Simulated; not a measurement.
## 2H-TaSeTe monolayer in a perpendicular field

What dipole does a perpendicular field induce in the 2H-TaSeTe monolayer? A positive field points along +c.

Method: plane-wave DFT, PBE-D3(BJ), built-in PAW.

This is a report of a sequence of runs, with most program output left out.

## 1. The structure

The cell holds 3 atoms: 1 Te, 1 Ta and 1 Se. Cell: a = 3.722 Å, b = 3.722 Å, c = 38.407 Å, α = 90.0°, β = 90.0°, γ = 120.0°. Vacuum lies along c.

Coordinates:

```cif
data_structure
_symmetry_space_group_name_H-M 'P 1'
_symmetry_Int_Tables_number 1
_cell_length_a 3.7223
_cell_length_b 3.7223
_cell_length_c 38.4074
_cell_angle_alpha 90.000
_cell_angle_beta 90.000
_cell_angle_gamma 120.000
_cell_volume 460.85
loop_
_atom_site_label
_atom_site_type_symbol
_atom_site_fract_x
_atom_site_fract_y
_atom_site_fract_z
_atom_site_occupancy
Te1 Te 0.33333 0.66667 0.45174 1
Ta2 Ta 0.00000 0.00000 0.50359 1
Se3 Se 0.33333 0.66667 0.54826 1
```

## 2. Relaxation

The starting cell is a guess, so the in-plane lattice and the atoms are relaxed first, with the slab cut off from its images along the normal.

Contents of input.yaml:

```yaml
crystal:
  lattice:
    - [3.72226, 0.0, 0.0]
    - [-1.86113, 3.2235717195, 0.0]
    - [0.0, 0.0, 38.4074418531]
  atoms:
    - { symbol: Te, position: [0.3333333333, 0.6666666667, 0.4517353711] }
    - { symbol: Ta, position: [0.0, 0.0, 0.5035900551], spin: 1.0 }
    - { symbol: Se, position: [0.3333333333, 0.6666666667, 0.5482646289] }
  periodic: [true, true, false]
magnetization:
  spin_polarized: true
kpoints:
  mp_grid: { grid: [12, 12, 1] }
hamiltonian:
  xc: pbe
  dispersion: d3bj
scf:
  occupations: { method: fermi_dirac, width: 0.05 }
  convergence: { dr2_threshold: 1.0e-09 }
relax:
  f_tol: 0.004
  max_steps: 90
  cell: {}
output:
  write_potential: true
  write_density: true
  volumetric_format: npy
```

On the command line:

```sh
> dft run input.yaml --threads 4 --pin off --max-ram 6144MiB --backend cpu --events-out ev --progress --plain --runs-dir out
```

The job ended after 62 s (4 threads of Intel Xeon Platinum 8559C (Emerald Rapids), shared host; peak memory 1.1 GiB; 4 min of CPU time).

Relaxation path:

```
step  energy less that of the first step (eV)  largest force component (eV/Å)  volume (Å³)
   1                                   0.0000                          1.8568       460.85
   2                                  -0.3360                          0.5777       451.17
   3                                  -0.4627                          0.1581       424.31
   4                                  -0.4671                          0.0232       417.74
   5                                  -0.4671                          0.0055       418.60
   6                                  -0.4671                          0.0015       418.59
  7*                                  -0.4661                          0.0018       418.59
```

Relaxation steps marked * repeat the geometry before them on a plane-wave basis chosen anew for their cell, so energy and pressure can jump there.

The run keeps the 6 symmetry operations that it works with, so distortions that break them were not tested.

```
cell as run  before  after  change
      a (Å)   3.722  3.547  -4.7 %
      b (Å)   3.722  3.547  -4.7 %
```

The atoms that moved most (Å, along periodic axes as changes of fractional coordinates times the final cell, across vacuum about the mean position):

```
atom     dx     dy      dz  length
 Se3  0.000  0.000  -0.107   0.107
 Te1  0.000  0.000   0.093   0.093
 Ta2  0.000  0.000   0.014   0.014
```

Final coordinates:

```xyz
3
Lattice="3.5475 0.0000 0.0000 -1.7737 3.0722 0.0000 0.0000 0.0000 38.4074" Properties=species:S:1:pos:R:3
Te    0.0000    2.0481   17.4431
Ta    0.0000    0.0000   19.3554
Se    0.0000    2.0481   20.9506
```

This step gave:

| Property | Result |
| --- | --- |
| energy at zero smearing | -22383.9675 eV |

The lattice constant a goes from 3.722 to 3.547 Å.

## 3. Atoms held, field 0

A sawtooth potential applies the field, turning back in the middle of the vacuum. With the dipole correction the typed value is the field outside the slab. The induced dipole is small, so the SCF threshold is tight.

The cell differs from the one that the last finished run ended in (c 38.407 → 21.507 Å).

Contents of input.yaml:

```yaml
crystal:
  lattice:
    - [3.5474742661, 0.0, 0.0]
    - [-1.7737371331, 3.0722028338, 0.0]
    - [0.0, 0.0, 21.5074802541]
  atoms:
    - { symbol: Te, position: [0.3333333333, 0.6666666667, 0.4184590614] }
    - { symbol: Ta, position: [0.0, 0.0, 0.5073724284] }
    - { symbol: Se, position: [0.3333333333, 0.6666666667, 0.5815409386] }
kpoints:
  mp_grid: { grid: [12, 12, 1] }
  band_path:
    path: [[0, 0, 0], [0.5, 0, 0], [0.33333333, 0.33333333, 0], [0, 0, 0]]
    npoints: 16
hamiltonian:
  xc: pbe
  dispersion: d3bj
scf:
  occupations: { method: fermi_dirac, width: 0.05 }
  convergence: { dr2_threshold: 1.0e-10 }
efield:
  axis: 3
  dipole_correction: true
  ramp_position: 0.97
  ramp_width: 0.06
  amplitude: 0
output:
  dos: { projected: true, e_range: [-6, 5] }
  bader: true
  write_potential: true
  write_density: true
  volumetric_format: npy
  elf: true
```

It took 9.3 s on 4 threads; peak memory 0.65 GiB.

This step gave:

* energy at zero smearing: -22383.9691 eV
* work function, upper face: 5.106 eV
* work function, lower face: 4.858 eV
* dipole along the normal: -0.01494 e·Å
* step between the vacuum levels: 0.2480 eV

Running mean over a fixed 2.5 Å (it still follows the layers) of the planar mean; the ramp of the sawtooth is left out. Electron's electrostatic potential energy less the Fermi level against z:

z (Å), electron's electrostatic potential energy less the Fermi level (eV) and a bar from the least value:
```
      3.0       4.86 #############################
      3.5       4.86 #############################
      4.0       4.86 #############################
      4.5       4.86 #############################
      5.0       4.85 #############################
      5.5       4.84 #############################
      6.0       4.79 #############################
      6.5       4.57 #############################
      7.0       3.69 ###########################
      7.5       2.27 ########################
      8.0       1.32 #####################
      8.5      -0.27 ##################
      9.0      -1.94 ##############
      9.5      -4.08 #########
     10.0      -6.19 ####
     10.5      -7.74 #
     11.0      -8.10 
     11.5      -7.95 
     12.0      -6.42 ####
     12.5      -3.31 ###########
     13.0      -0.77 #################
     13.5       1.24 #####################
     14.0       2.97 #########################
     14.5       4.39 ############################
     15.0       4.95 ##############################
     15.5       5.07 ##############################
     16.0       5.10 ##############################
     16.5       5.10 ##############################
     17.0       5.11 ##############################
     17.5       5.11 ##############################
     18.0       5.11 ##############################
     18.5       5.11 ##############################
```

The density of states has structure finer than the step of the table below, so its rows give means over 0.2 eV, whole bins alone (the curve runs from -6 to 1.99 eV). Peaks (eV: height): -4.37: 4.16, -3.96: 4.73, -3.52: 7.73, -2.86: 4.23, -2.06: 5.45, -1.56: 10.7, -0.02: 4.88.

Density of states against energy, zero at the Fermi level; means over each step:

```
energy (eV)  density of states (states/eV a cell)
       -5.8                                     0
       -5.6                                 0.216
       -5.4                                  1.14
       -5.2                                  1.55
       -5.0                                  1.98
       -4.8                                  2.28
       -4.6                                  2.01
       -4.4                                  3.11
       -4.2                                  1.51
       -4.0                                  3.01
       -3.8                                  1.08
       -3.6                                  4.90
       -3.4                                  1.93
       -3.2                                  1.34
       -3.0                                  1.68
       -2.8                                  3.21
       -2.6                                  3.42
       -2.4                                  2.81
       -2.2                                  2.28
       -2.0                                  2.23
       -1.8                                  1.50
       -1.6                                  4.28
       -1.4                                  4.12
       -1.2                                  2.24
       -1.0                                  1.98
       -0.8                                  2.49
       -0.6                                  1.31
       -0.4                                  1.26
       -0.2                                  1.99
        0.0                                  3.59
        0.2                                  1.84
        0.4                                  1.18
        0.6                                 0.182
        0.8                                     0
        1.0                                     0
        1.2                                     0
        1.4                                     0
        1.6                                     0
        1.8                               0.00562
```

Projected DOS per atom over height of the atomic layer and energy from the Fermi level. Layers: Te Ta Se from below.

Values in states/eV, 22 rows by 3 columns, each cell a mean:
```
0.00 0.05 0.00
0.00 0.00 0.00
0.00 0.00 0.00
0.00 0.02 0.01
0.10 0.93 0.20
0.37 2.15 0.45
0.18 0.89 0.22
0.92 0.84 0.18
1.08 0.59 0.37
2.14 0.76 1.37
0.65 0.38 0.49
0.62 0.94 1.02
0.72 1.08 1.37
0.71 0.56 1.09
0.45 0.38 0.56
0.99 0.95 1.52
0.76 0.60 0.92
0.87 0.71 0.95
0.59 0.70 0.85
0.55 0.55 0.66
0.30 0.25 0.29
0.00 0.00 0.00
```
Columns: height of the atomic layer (Å) from 9 to 12.5 (not evenly spaced); rows upwards: energy from the Fermi level (eV) from -5.96 to 1.96.

The electronic bands at the labelled points (eV, zero at the Fermi level):

```
  point  band 19  band 20  band 21  band 22  band 23  band 24  band 25  band 26
      Γ    -2.07    -1.89    -0.41    -0.41     0.55     3.06     3.06     3.49
halfway    -2.76    -2.09    -1.38    -0.79    -0.16     2.23     2.71     3.13
      M    -3.53    -2.51    -1.57    -0.59    -0.46     2.78     2.90     3.43
halfway    -3.45    -2.84    -2.25    -1.57     0.15     2.45     3.17     3.59
      K    -3.82    -3.24    -2.92    -1.65     0.50     1.87     3.09     3.75
halfway    -2.92    -2.59    -1.56    -1.05    -0.01     2.00     2.72     3.01
      Γ    -2.07    -1.89    -0.41    -0.41     0.55     3.06     3.06     3.49
```

Electrostatic potential energy in the ca plane at fractional y = 0.667, with atoms of Te and Se within 0.2 Å of it. With pseudopotentials it is smooth inside the atoms' cores, unlike the true potential.

Ten even steps from '0' (-18 eV) to '9' (5 eV), each cell a mean:
```
99999999999999999988887532478899999999999999
99999999999999999988887522468999999999999999
99999999999999999876677644577789999999999999
99999999999999998620026766652126899999999999
99999999999999997238822788610101799999999999
99999999999999996189970688503530699999999999
99999999999999996169951688502420699999999999
99999999999999998403304777730004899999999999
99999999999999999753357655666568999999999999
```
Columns run along c (16.0 Å, from fractional 0.09 to 0.83 of the cell; values clipped at the 3rd and 97th percentile), rows up along a (3.5 Å). Atoms in or near the plane, at fractional coordinates: Te at (0.42, 0.33), Se at (0.58, 0.33).

Valence density in the ca plane at fractional y = 0.667, with atoms of Te and Se within 0.2 Å of it. It is the smooth field of the valence electrons, not physical close to the nuclei.

Values in e/Å³, 5 rows by 16 columns, each cell a mean:
```
 0  0  0  0  0  0  0  0  0  0  0  0  0  0  0  0
 0  0  0  0  0  0  0  0  0  0  0  0  0  0  0  0
 0  0  0  0  1  6  1  0  3  5  0  0  0  0  0  0
 0  0  0  0  1 10  1  0  7 10  0  0  0  0  0  0
 0  0  0  0  0  1  0  0  1  1  0  0  0  0  0  0
```
Columns run along c (16.0 Å, from fractional 0.17 to 0.92 of the cell), rows up along a (3.5 Å). Atoms in or near the plane, at fractional coordinates: Te at (0.42, 0.33), Se at (0.58, 0.33).

ELF in the ca plane at fractional y = 0.667, with atoms of Te and Se within 0.2 Å of it. It is the smooth field of the valence electrons, not physical close to the nuclei.

Values, 5 rows by 16 columns, each cell a mean:
```
0.00 0.00 0.00 0.00 0.00 0.05 0.20 0.34 0.19 0.17 0.26 0.13 0.02 0.00 0.00 0.00
0.00 0.00 0.00 0.00 0.03 0.27 0.51 0.51 0.32 0.24 0.57 0.49 0.15 0.01 0.00 0.00
0.00 0.00 0.00 0.01 0.19 0.72 0.55 0.25 0.42 0.45 0.60 0.81 0.55 0.07 0.00 0.00
0.00 0.00 0.00 0.01 0.24 0.77 0.47 0.13 0.39 0.45 0.43 0.80 0.62 0.09 0.00 0.00
0.00 0.00 0.00 0.00 0.08 0.49 0.63 0.50 0.41 0.34 0.72 0.71 0.32 0.03 0.00 0.00
```
Columns run along c (16.0 Å, from fractional 0.09 to 0.83 of the cell), rows up along a (3.5 Å). Atoms in or near the plane, at fractional coordinates: Te at (0.42, 0.33), Se at (0.58, 0.33).

The work function of the upper face is 5.11 eV.

## 4. Atoms held, field 0.05 V/Å

Changes to input.yaml since step 3:

```diff
@@ -25,6 +25,4 @@
   ramp_width: 0.06
-  amplitude: 0
+  amplitude: 0.05
 output:
-  dos: { projected: true, e_range: [-6, 5] }
-  bader: true
   write_potential: true
@@ -32,2 +30 @@
   volumetric_format: npy
-  elf: true
```

The job ended after 3.8 s (4 threads; peak memory 0.62 GiB; 14 s of CPU time).

The dipole is 0.00291 e·Å, 0.0179 e·Å from its value without field.

## 5. Single point, field -0.05 V/Å

Changes to input.yaml since step 4:

```diff
@@ -25,3 +25,3 @@
   ramp_width: 0.06
-  amplitude: 0.05
+  amplitude: -0.05
 output:
```

Wall time 3.9 s (4 threads); peak memory 0.59 GiB; 14 s of CPU time.

The dipole is -0.0328 e·Å, -0.0178 e·Å from its value without field.

## 6. Single point, field 0.1 V/Å

Changes to input.yaml since step 5:

```diff
@@ -25,3 +25,3 @@
   ramp_width: 0.06
-  amplitude: -0.05
+  amplitude: 0.1
 output:
```

It took 3.8 s on 4 threads; peak memory 0.61 GiB.

The dipole is 0.0208 e·Å, 0.0357 e·Å from its value without field.

## 7. Single point, field 0.2 V/Å

Changes to input.yaml since step 6:

```diff
@@ -25,3 +25,3 @@
   ramp_width: 0.06
-  amplitude: 0.1
+  amplitude: 0.2
 output:
```

Run time: 3.8 s. Hardware: 4 threads; peak memory 0.61 GiB.

The dipole is 0.0565 e·Å, 0.0714 e·Å from its value without field.

## 8. Single point, field 0.3 V/Å

Changes to input.yaml since step 7:

```diff
@@ -25,4 +25,6 @@
   ramp_width: 0.06
-  amplitude: 0.2
+  amplitude: 0.3
 output:
+  dos: { projected: true, e_range: [-6, 5] }
+  bader: true
   write_potential: true
@@ -30 +32,2 @@
   volumetric_format: npy
+  elf: true
```

It took 9.8 s on 4 threads; peak memory 0.63 GiB; 38 s of CPU time.

The dipole is 0.0923 e·Å, 0.107 e·Å from its value without field.

## 9. Response, atoms held

This step: plane-wave DFT, PBE-D3(BJ), built-in PAW; response to a field along the normal, atoms held.

The dipoles give the slope, and the difference of two potentials shows where the field is screened.

This step gave:

```
equivalent conductor thickness p/(ε₀AE) : 5.928 Å
distance between the outer atoms        : 3.507 Å
```

Dipole of the cell against applied field:

```
applied field (V/Å)  dipole of the cell (e·Å)
             -0.050                   -0.0328
              0.000                   -0.0149
              0.050                   0.00291
              0.100                    0.0208
              0.200                    0.0565
              0.300                    0.0923
```

Local field over the applied field, running mean. From the potentials at -0.05 and 0.05 V/Å; running mean over 2.5 Å. Local field over applied field against z:

```
z (Å)  local field over applied field
  4.5                           0.997
  5.0                           0.991
  5.5                           0.976
  6.0                           0.938
  6.5                           0.856
  7.0                           0.718
  7.5                           0.549
  8.0                           0.374
  8.5                           0.211
  9.0                          0.0929
  9.5                          0.0492
 10.0                          0.0390
 10.5                          0.0293
 11.0                          0.0324
 11.5                          0.0488
 12.0                          0.0682
 12.5                           0.140
 13.0                           0.283
 13.5                           0.459
 14.0                           0.636
 14.5                           0.799
 15.0                           0.911
 15.5                           0.966
 16.0                           0.988
 16.5                           0.996
 17.0                           0.999
```

Electrons, planar mean, per unit field. Table of induced electron density by z:

z (Å), induced electron density (e/Å³ per V/Å) and a bar from the least value:
```
     4.03    0.00000 ################
     4.33    0.00001 ################
     4.78    0.00002 ################
     5.08    0.00005 ################
     5.53    0.00012 ################
     5.82    0.00021 #################
     6.27    0.00051 ##################
     6.57    0.00087 ###################
     6.87    0.00145 ######################
     7.32    0.00269 ###########################
     7.62    0.00341 ##############################
     8.07    0.00279 ###########################
     8.36    0.00124 #####################
     8.81    0.00077 ###################
     9.11    0.00063 ##################
     9.41    0.00064 ##################
     9.86   -0.00020 ###############
    10.16   -0.00119 ###########
    10.60   -0.00052 #############
    10.90    0.00072 ###################
    11.35    0.00087 ###################
    11.65    0.00025 #################
    12.10   -0.00086 ############
    12.40   -0.00060 #############
    12.70   -0.00074 ############
    13.14   -0.00258 #####
    13.44   -0.00369 
    13.89   -0.00296 ###
    14.19   -0.00197 #######
    14.64   -0.00089 ############
    14.94   -0.00050 #############
    15.23   -0.00027 ##############
    15.68   -0.00010 ###############
    15.98   -0.00005 ###############
    16.43   -0.00002 ################
    16.73   -0.00001 ################
    17.18    0.00000 ################
    17.47    0.00000 ################
```

By hand: between -0.05 and 0.05 V/Å the dipole changes by 0.03570 e·Å, a slope of 0.3570 e·Å²/V. A perfect conductor of thickness t has p = ε₀AEt, so t = 180.95 × 0.3570 / 10.899 = 5.93 Å (e/ε₀ = 180.95 V·Å, A in Å²).

The induced dipole is that of a conductor 5.93 Å thick.

## 10. Relaxing in the field, field 0.1 V/Å

This step: plane-wave DFT, PBE-D3(BJ), built-in PAW.

Now the atoms may follow the field. A weak field makes forces of meV/Å to tens of meV/Å, so the force tolerance is set well below the usual one.

input.yaml, the sections that differ from step 8:

```yaml
kpoints:
  mp_grid: { grid: [12, 12, 1] }
efield:
  axis: 3
  dipole_correction: true
  ramp_position: 0.97
  ramp_width: 0.06
  amplitude: 0.1
relax:
  f_tol: 0.001
  max_steps: 60
output:
  write_potential: true
  write_density: true
  volumetric_format: npy
# crystal, hamiltonian, scf: as in step 8
```

Run time: 5.3 s. Hardware: 4 threads; peak memory 0.61 GiB; 19 s of CPU time.

Hardly anything moved in the relaxation; the energy changed by under 0.2 meV an atom.

Numbers from this step:

```
energy at zero smearing : -22383.9694 eV
dipole along the normal : 0.02083 e·Å
```

The relaxation took 3 steps and lowered the energy by 3.3e-6 eV; the largest force on the free atoms ends at 2.1e-4 eV/Å.

The dipole is 0.0208 e·Å, 0.0358 e·Å from its value without field.

(Continued in part 2 of 2.)

[Logs are printed without paths, hosts, clocks, repeated set-up lines and the standing remarks that a program may print on its own settings, such as how far it seeks lower states.]

[Hosts, paths, dates, database ids (printed as entryN), source tags and the programs' standing remarks are cut or masked in the printed files.]

[Maps of the electrostatic potential energy from the program leave out the sawtooth potential of an applied field or a dipole correction, so their vacuum need not be flat; planar profiles and work functions include it.]

[The density of states shown here was stored with 400 of the rows of the run's finer table, so its peaks can read low, often by over a quarter, or be missed, and its means over a window can be off by a tenth or more.]
